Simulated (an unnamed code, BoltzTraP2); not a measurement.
## Strain and the band edges of Al2BiP (invented, CuAu-ordered zincblende type)

Wanted: volume and shear deformation potentials of Al2BiP (invented, CuAu-ordered zincblende type), with elastic constants from the same runs. The cell was relaxed beforehand at this level; its volume lies 7.5 % over that of the starting entry.

Program: the unnamed code. Level of theory: DFT PBE, scalar-relativistic, plane waves, PAW. Results are calculated unless marked as measured.

### 1. The structure

It takes space group P-4m2 (No. 115, tetragonal). Conventional cell: a = 4.193 Å, b = 4.193 Å, c = 5.990 Å, α = 90.00°, β = 90.00°, γ = 90.00°. Nearest to P lie 4 Al at 2.46 Å. Nearest to Bi lie 4 Al at 2.70 Å. Nearest to Al lie 2 P at 2.46 Å and 2 Bi at 2.70 Å. Farther neighbours are not listed.

### 2. Tight relaxation

The runs that follow take small differences, which need a base closer to rest than an ordinary relaxation gives.

File input.yaml:

```yaml
crystal:
  lattice:
    - [4.1930675053, 0.0, 0.0]
    - [0.0, 4.1930675053, 0.0]
    - [0.0, 0.0, 5.9904316919]
  atoms:
    - { symbol: P, position: [0.0, 0.0, 0.0] }
    - { symbol: Bi, position: [0.5, 0.5, 0.5] }
    - { symbol: Al, position: [0.0, 0.5, 0.2151478157] }
    - { symbol: Al, position: [0.5, 0.0, 0.7848521843] }
kpoints:
  mp_grid: { grid: [8, 8, 6] }
hamiltonian:
  xc: pbe
scf:
  occupations: { method: gaussian, width: 0.01 }
output:
  forces: true
  stress: true
  eigenvalues: true
relax:
  adjacent_minimum: "off"
  f_tol: 0.001
  max_steps: 60
  cell: { stress_tol: 0.01 }
```

On the command line:

```console
dft run input.yaml --threads 2 --pin off --max-ram 5120MiB --backend cpu --events-out ev --progress --plain --runs-dir out
```

Numbers of over 12 decimals in the logs are rounded to 6 here.

Output:

```text
Engine: dft, aarch64-unknown-linux-gnu
Pseudopotentials: kind: paw
Pseudopotential: P, paw, valence charge 5, recommended cutoff 420 eV (normal), P.paw
Pseudopotential: Bi, paw, valence charge 15, recommended cutoff 420 eV (normal), Bi.paw
Pseudopotential: Al, paw, valence charge 3, recommended cutoff 420 eV (normal), Al.paw
Functional definition: PBE
  parameter kappa = 0.804
[...]
F+E_penalty+E_count = -14227.91426923 eV   max|allowed force component| = 8.643e-5 eV/Å   (the final SCF, on the basis selected at the relaxed cell)
  cell:  # Å, volume = 105.3227 Å³
    - [4.1930675053, 0.0, 0.0]
    - [0.0, 4.1930675053, 0.0]
    - [0.0, 0.0, 5.9904316919]
  atoms:
    - { symbol: P, position: [0.0, 0.0, 0.0] }
    - { symbol: Bi, position: [0.5, 0.5, 0.5] }
    - { symbol: Al, position: [0.0, 0.5, 0.2151478157] }
    - { symbol: Al, position: [0.5, 0.0, 0.7848521843] }
[key lines of the parts left out:]
SCF converged after 6 iterations
Free energy (F): -14227.914269 eV
Fermi energy:    6.322899 eV
P = ⅓ Tr σ = 0.0019 GPa (0.019 kbar)
```

Run time: 13 s. Hardware: 2 threads of Arm Neoverse V2, shared host; peak memory 0.4 GiB; 25 s of CPU time.

Little changed from the start: no atom moved by 0.005 Å and no cell edge by 0.1 %.

Numbers from this step:

* free energy: -14227.9143 eV
* pressure: 0.001895 GPa
* energy per atom: -3556.9786 eV
* volume per atom: 26.33 Å³
* VBM k: 0, 0, 0
* CBM k: 0, 0, 0
* gap on the ground-state mesh: 0.09335 eV
* direct gap on the ground-state mesh: 0.09335 eV

### 3. Effective masses

Central differences along 13 directions give the curvature at each extremum. Two step lengths are used, which the caption names.

input.yaml, the sections that differ from step 2:

```yaml
scf:
  occupations: { method: gaussian, width: 0.01 }
  n_extra_bands: 10
output:
  eigenvalues: true
  eigenstates:
    kpoints:
      - [0.0, 0.0, 0.0]
      - [0.005338779, 0.0, 0.0]
      - [0.0, 0.005338779, 0.0]
      - [0.0, 0.0, 0.007627255]
      - [0.003775087, 0.003775087, 0.0]
      - [0.003775087, -0.003775087, 0.0]
      - [0.003775087, 0.0, 0.005393283]
      - [0.003775087, 0.0, -0.005393283]
      [... 257 more points cut here ...]
checkpoint:
  read: start.run
  write: ck
  compress: false
  write_wavefunctions: false
  write_every: 100000
# crystal, kpoints, hamiltonian: as in step 2
# relax: removed
```

Output:

```text
Warning: checkpoint.read: basis.xc_grid differs: saved 2, current 1 (points along each axis for each point of the dense box; where the key is left out runs that use forces, runs that use the stress, dielectric runs by a finite field, finite-displacement phonons, runs of phonons.displacement_patterns under a GGA or a meta-GGA, phonons by method: dfpt, dielectric runs by the response, runs on support functions, runs on [...]
[...]
--- Band table (eV; the first three rows and the last of 60) ---
  k-point 0: bands = [... 9 lower, 3.3338, 5.7475, 6.2759, 6.2759, 6.3692, 7.4326, 7.7439, 9.5246, ... 6 higher]
  k-point 1: bands = [... 9 lower, 3.3858, 4.8215, 6.0618, 6.0618, 6.9044, 7.5477, 8.2414, 9.6456, ... 6 higher]
  k-point 2: bands = [... 9 lower, 3.5053, 3.6271, 5.6798, 5.6798, 7.2493, 7.7486, 9.2221, 9.3969, ... 6 higher]
  k-point 59: bands = [... 9 lower, 2.9266, 2.9266, 3.0713, 3.1833, 9.7631, 10.0921, 10.5045, 10.5045, ... 6 higher]
[key lines of the parts left out:]
SCF converged after 3 iterations
Free energy (F): -14227.914218 eV
Fermi energy:    6.322915 eV
```

Wall time 30 s (2 threads); peak memory 0.55 GiB.

This step gave:

```yaml
free_energy: -14227.9142 eV
gap: 0.0933 eV
gap_on_the_ground_state_mesh: 0.09334 eV
direct_gap_on_the_ground_state_mesh: 0.09334 eV
least_direct_gap_at_the_extrema: 0.0933 eV
```

Principal masses from central differences at 0.008 and 0.03 1/Å; none where several bands meet, where no mass tensor could be fitted or where the gap at the point is too small for a parabola. Band extrema:

```csv
band,point,k1,k2,k3,valleys in the zone,degeneracy,E - E_VBM (eV),direct gap there (eV),m1 (m_e),m2 (m_e),m3 (m_e),DOS mass of one valley (m_e),conductivity mass (m_e),non-parabolicity (1/eV)
conduction,Γ,0,0,0,1,1,0.0933,0.0933,-,-,-,-,-,-
conduction,M,-0.5,-0.5,0,1,1,0.1414,2.293,0.155,0.342,0.342,0.263,0.244,-
conduction,R,0,-0.5,-0.5,2,1,0.7318,0.8671,0.157,0.224,0.356,0.232,0.22,-
valence,Γ,0,0,0,1,2,0,0.0933,-,-,-,-,-,-
valence,R,0,-0.5,-0.5,2,1,-0.1354,0.8671,0.0693,1.07,2.14,0.542,0.189,1.1
```

The refined gap is 0.093 eV, within a few meV of the value on the ground-state mesh. Spin–orbit coupling is left out, and with these heavy atoms it can move the edges and change the masses.

### 4. Strained cell: uniform, +0.5 %

Uniform scaling of the cell gives the volume potentials and the stiffness against it.

The cell differs from the one that the last finished run ended in (a 4.193 → 4.214 Å, b 4.193 → 4.214 Å, c 5.990 → 6.020 Å).

File input.yaml:

```yaml
crystal:
  lattice:
    - [4.2140328428, 0.0, 0.0]
    - [0.0, 4.2140328428, 0.0]
    - [0.0, 0.0, 6.0203838504]
  atoms:
    - { symbol: P, position: [0.0, 0.0, 0.0] }
    - { symbol: Bi, position: [0.5, 0.5, 0.5] }
    - { symbol: Al, position: [0.0, 0.5, 0.2151478157] }
    - { symbol: Al, position: [0.5, 0.0, 0.7848521843] }
kpoints:
  mp_grid: { grid: [8, 8, 6] }
hamiltonian:
  xc: pbe
scf:
  occupations: { method: gaussian, width: 0.01 }
  n_extra_bands: 8
output:
  forces: true
  stress: true
  eigenvalues: true
  eigenstates:
    kpoints:
      - [0.0, 0.0, 0.0]
      - [0.5, 0.5, 0.0]
      - [0.0, 0.5, 0.5]
      - [0.5, 0.0, 0.5]
      - [0.0, 0.0, 0.0]
  write_potential: true
  volumetric_format: npy
relax:
  adjacent_minimum: "off"
  f_tol: 0.002
  max_steps: 30
```

Output:

```text
[...]
k-point 59: bands = [... 9 lower, 2.8224, 2.8224, 2.9639, 3.0801, 9.6058, 9.9278, 10.2818, 10.2818, ... 4 higher]
--- Relaxed structure (3 steps of the walk, 3 accepted, 0 SCFs on fresh bases) ---
  F+E_penalty+E_count = -14227.91022528 eV   max|allowed force component| = 3.928e-5 eV/Å
  atoms:
    - { symbol: P, position: [0, 0.0, 0.0] }
    - { symbol: Bi, position: [0.5, 0.5, 0.5] }
    - { symbol: Al, position: [0, 0.5, 0.215380] }
    - { symbol: Al, position: [0.5, 0.0, 0.784620] }
[key lines of the parts left out:]
SCF converged after 3 iterations
Free energy (F): -14227.910225 eV
Fermi energy:    6.142664 eV
P = ⅓ Tr σ = -0.8084 GPa (-8.084 kbar)
```

Run time: 19 s. Hardware: 2 threads; peak memory 0.42 GiB.

No atom moved by 0.005 Å in the relaxation.

From the run's Fermi level; bands 1 to 13 are filled. Levels at the listed points:

```csv
k1,k2,k3,band 11 (eV),band 12 (eV),band 13 (eV),band 14 (eV),band 15 (eV),band 16 (eV)
0,0,0,-0.5498,-0.0304,-0.0304,0.0293,1.142,1.403
0.5,0.5,0,-2.497,-2.497,-2.147,0.1537,1.425,1.425
0,0.5,0.5,-1.384,-1.276,-0.1666,0.6709,1.104,3.28
0.5,0,0.5,-1.384,-1.276,-0.1666,0.6709,1.104,3.28
0,0,0,-0.5498,-0.0304,-0.0304,0.0293,1.142,1.403
```

The pressure is -0.81 GPa.

### 5. Strained cell: uniform, -0.5 %

The opposite sign, so that central differences cancel the even orders.

The cell differs from the one that the last finished run ended in (a 4.214 → 4.172 Å, b 4.214 → 4.172 Å, c 6.020 → 5.960 Å).

Changes to input.yaml since step 4:

```diff
@@ -2,5 +2,5 @@
   lattice:
-    - [4.2140328428, 0.0, 0.0]
-    - [0.0, 4.2140328428, 0.0]
-    - [0.0, 0.0, 6.0203838504]
+    - [4.1721021678, 0.0, 0.0]
+    - [0.0, 4.1721021678, 0.0]
+    - [0.0, 0.0, 5.9604795334]
   atoms:
```

Output:

```text
[...]
Crystal: 4 atoms, lattice volume = 103.751 Å³
Basis set: ecut = 420 eV, 1979 PW (Γ), exchange–correlation on 60×60×80 points (8 copies of the dense FFT grid, shifted against one another)
Bands: 21, of which v1, the nominal top of the filled ones, is band 13 counted from 1 (12 counted from 0)
Symmetry: 8 space group operations
[...]
--- Relaxed structure (4 steps of the walk, 4 accepted, 0 SCFs on fresh bases) ---
  F+E_penalty+E_count = -14227.91004009 eV   max|allowed force component| = 2.024e-5 eV/Å
  atoms:
    - { symbol: P, position: [0, 0.0, 0.0] }
    - { symbol: Bi, position: [0.500000, 0.500000, 0.500000] }
    - { symbol: Al, position: [0, 0.500000, 0.214913] }
    - { symbol: Al, position: [0.500000, 0.0, 0.785087] }
[key lines of the parts left out:]
SCF converged after 2 iterations
Free energy (F): -14227.910040 eV
Fermi energy:    6.491833 eV
P = ⅓ Tr σ = 0.8724 GPa (8.724 kbar)
```

Elapsed: 21 s, on 2 threads; peak memory 0.41 GiB.

No atom moved by 0.005 Å in the relaxation.

From the run's Fermi level; bands 1 to 13 are filled. Levels at the listed points:

```csv
k1,k2,k3,band 11 (eV),band 12 (eV),band 13 (eV),band 14 (eV),band 15 (eV),band 16 (eV)
0,0,0,-0.5866,-0.0493,-0.0493,0.0717,1.091,1.46
0.5,0.5,0,-2.597,-2.597,-2.236,0.0486,1.388,1.388
0,0.5,0.5,-1.448,-1.332,-0.1837,0.7136,1.165,3.244
0.5,0,0.5,-1.448,-1.332,-0.1837,0.7136,1.165,3.244
0,0,0,-0.5866,-0.0493,-0.0493,0.0717,1.091,1.46
```

The pressure is 0.87 GPa.

### 6. Strained cell: along x, +0.5 %

A stretch along x gives the potentials and stresses for that axis.

The cell differs from the one that the last finished run ended in (a 4.172 → 4.214 Å, b 4.172 → 4.193 Å, c 5.960 → 5.990 Å).

Changes to input.yaml since step 5:

```diff
@@ -2,5 +2,5 @@
   lattice:
-    - [4.1721021678, 0.0, 0.0]
-    - [0.0, 4.1721021678, 0.0]
-    - [0.0, 0.0, 5.9604795334]
+    - [4.2140328428, 0.0, 0.0]
+    - [0.0, 4.1930675053, 0.0]
+    - [0.0, 0.0, 5.9904316919]
   atoms:
```

Output:

```text
[...]
Crystal: 4 atoms, lattice volume = 105.849 Å³
Basis set: ecut = 420 eV, 2053 PW (Γ), exchange–correlation on 60×60×90 points (8 copies of the dense FFT grid, shifted against one another)
Bands: 21, of which v1, the nominal top of the filled ones, is band 13 counted from 1 (12 counted from 0)
Symmetry: 4 space group operations
[...]
--- Relaxed structure (4 steps of the walk, 3 accepted, 0 SCFs on fresh bases) ---
  F+E_penalty+E_count = -14227.91340617 eV   max|allowed force component| = 8.070e-5 eV/Å
  atoms:
    - { symbol: P, position: [0.0, 0.0, -0.00028251] }
    - { symbol: Bi, position: [0.5, 0.500000, 0.499614] }
    - { symbol: Al, position: [0.0, 0.500000, 0.215511] }
    - { symbol: Al, position: [0.5, 0.0, 0.785158] }
[key lines of the parts left out:]
SCF converged after 4 iterations
Free energy (F): -14227.913406 eV
Fermi energy:    6.268903 eV
P = ⅓ Tr σ = -0.2751 GPa (-2.751 kbar)
```

Elapsed: 38 s, on 2 threads; peak memory 0.49 GiB; 76 s of CPU time.

No atom moved by 0.005 Å in the relaxation.

From the run's Fermi level; bands 1 to 13 are filled. Levels at the listed points:

```csv
k1,k2,k3,band 11 (eV),band 12 (eV),band 13 (eV),band 14 (eV),band 15 (eV),band 16 (eV)
0,0,0,-0.5654,-0.0773,-0.0307,0.0307,1.102,1.405
0.5,0.5,0,-2.538,-2.535,-2.184,0.111,1.404,1.415
0,0.5,0.5,-1.411,-1.301,-0.2182,0.6441,1.104,3.27
0.5,0,0.5,-1.402,-1.294,-0.1724,0.6941,1.133,3.269
0,0,0,-0.5654,-0.0773,-0.0307,0.0307,1.102,1.405
```

### 7. Strained cell: along x, -0.5 %

The opposite sign, so that central differences cancel the even orders.

The cell differs from the one that the last finished run ended in (a 4.214 → 4.172 Å).

Changes to input.yaml since step 6:

```diff
@@ -2,3 +2,3 @@
   lattice:
-    - [4.2140328428, 0.0, 0.0]
+    - [4.1721021678, 0.0, 0.0]
     - [0.0, 4.1930675053, 0.0]
```

Output:

```text
[...]
Crystal: 4 atoms, lattice volume = 104.796 Å³
Basis set: ecut = 420 eV, 2011 PW (Γ), exchange–correlation on 60×60×90 points (8 copies of the dense FFT grid, shifted against one another)
Bands: 21, of which v1, the nominal top of the filled ones, is band 13 counted from 1 (12 counted from 0)
Symmetry: 4 space group operations
[...]
--- Relaxed structure (4 steps of the walk, 3 accepted, 0 SCFs on fresh bases) ---
  F+E_penalty+E_count = -14227.91337769 eV   max|allowed force component| = 9.543e-4 eV/Å
  atoms:
    - { symbol: P, position: [0.0, 0.0, 0.00028348] }
    - { symbol: Bi, position: [0.500000, 0.500000, 0.500404] }
    - { symbol: Al, position: [0.0, 0.500000, 0.214778] }
    - { symbol: Al, position: [0.500000, 0.0, 0.784534] }
[key lines of the parts left out:]
SCF converged after 4 iterations
Free energy (F): -14227.913378 eV
Fermi energy:    6.399645 eV
P = ⅓ Tr σ = 0.2868 GPa (2.868 kbar)
```

Run time: 40 s. Hardware: 2 threads; peak memory 0.48 GiB.

Hardly anything moved in the relaxation; the energy changed by under 0.2 meV an atom.

From the run's Fermi level; bands 1 to 13 are filled. Levels at the listed points:

```csv
k1,k2,k3,band 11 (eV),band 12 (eV),band 13 (eV),band 14 (eV),band 15 (eV),band 16 (eV)
0,0,0,-0.6082,-0.0863,-0.0376,0.0376,1.096,1.415
0.5,0.5,0,-2.595,-2.592,-2.235,0.0553,1.362,1.374
0,0.5,0.5,-1.457,-1.344,-0.1675,0.7036,1.128,3.217
0.5,0,0.5,-1.466,-1.35,-0.215,0.653,1.099,3.217
0,0,0,-0.6082,-0.0863,-0.0376,0.0376,1.096,1.415
```

### 8. Strained cell: along z, +0.5 %

A stretch along z gives the potentials and stresses for that axis.

The cell differs from the one that the last finished run ended in (a 4.172 → 4.193 Å, c 5.990 → 6.020 Å).

Changes to input.yaml since step 7:

```diff
@@ -2,5 +2,5 @@
   lattice:
-    - [4.1721021678, 0.0, 0.0]
+    - [4.1930675053, 0.0, 0.0]
     - [0.0, 4.1930675053, 0.0]
-    - [0.0, 0.0, 5.9904316919]
+    - [0.0, 0.0, 6.0203838504]
   atoms:
```

Output:

```text
[...]
Crystal: 4 atoms, lattice volume = 105.849 Å³
Basis set: ecut = 420 eV, 2041 PW (Γ), exchange–correlation on 60×60×90 points (8 copies of the dense FFT grid, shifted against one another)
Bands: 21, of which v1, the nominal top of the filled ones, is band 13 counted from 1 (12 counted from 0)
Symmetry: 8 space group operations
[...]
k-point 59: bands = [... 9 lower, 2.8930, 2.8930, 3.0293, 3.1549, 9.6786, 10.0117, 10.3976, 10.3976, ... 4 higher]
--- Relaxed structure (3 steps of the walk, 3 accepted, 0 SCFs on fresh bases) ---
  F+E_penalty+E_count = -14227.91357463 eV   max|allowed force component| = 2.015e-5 eV/Å
  atoms:
    - { symbol: P, position: [0, 0, 0] }
    - { symbol: Bi, position: [0.5, 0.5, 0.500000] }
    - { symbol: Al, position: [0, 0.5, 0.215322] }
    - { symbol: Al, position: [0.5, 0, 0.784678] }
[key lines of the parts left out:]
SCF converged after 3 iterations
Free energy (F): -14227.913575 eV
Fermi energy:    6.272710 eV
P = ⅓ Tr σ = -0.2729 GPa (-2.729 kbar)
```

The job ended after 18 s (2 threads; peak memory 0.42 GiB; 35 s of CPU time).

From the run's Fermi level; bands 1 to 13 are filled. Levels at the listed points:

```csv
k1,k2,k3,band 11 (eV),band 12 (eV),band 13 (eV),band 14 (eV),band 15 (eV),band 16 (eV)
0,0,0,-0.5932,-0.0389,-0.0389,0.038,1.135,1.41
0.5,0.5,0,-2.554,-2.554,-2.198,0.0978,1.384,1.384
0,0.5,0.5,-1.44,-1.326,-0.1632,0.6789,1.098,3.228
0.5,0,0.5,-1.44,-1.326,-0.1632,0.6789,1.098,3.228
0,0,0,-0.5932,-0.0389,-0.0389,0.038,1.135,1.41
```

[end of part 1 of 2]

[Launcher and loader lines and one remark on files are left out of these logs.]

[Logs are printed without paths, hosts, clocks, repeated set-up lines and the standing remarks that a program may print on its own settings, such as how far it seeks lower states.]

[Hosts, paths, dates, database ids (printed as entryN), source tags and the programs' standing remarks are cut or masked in the printed files.]
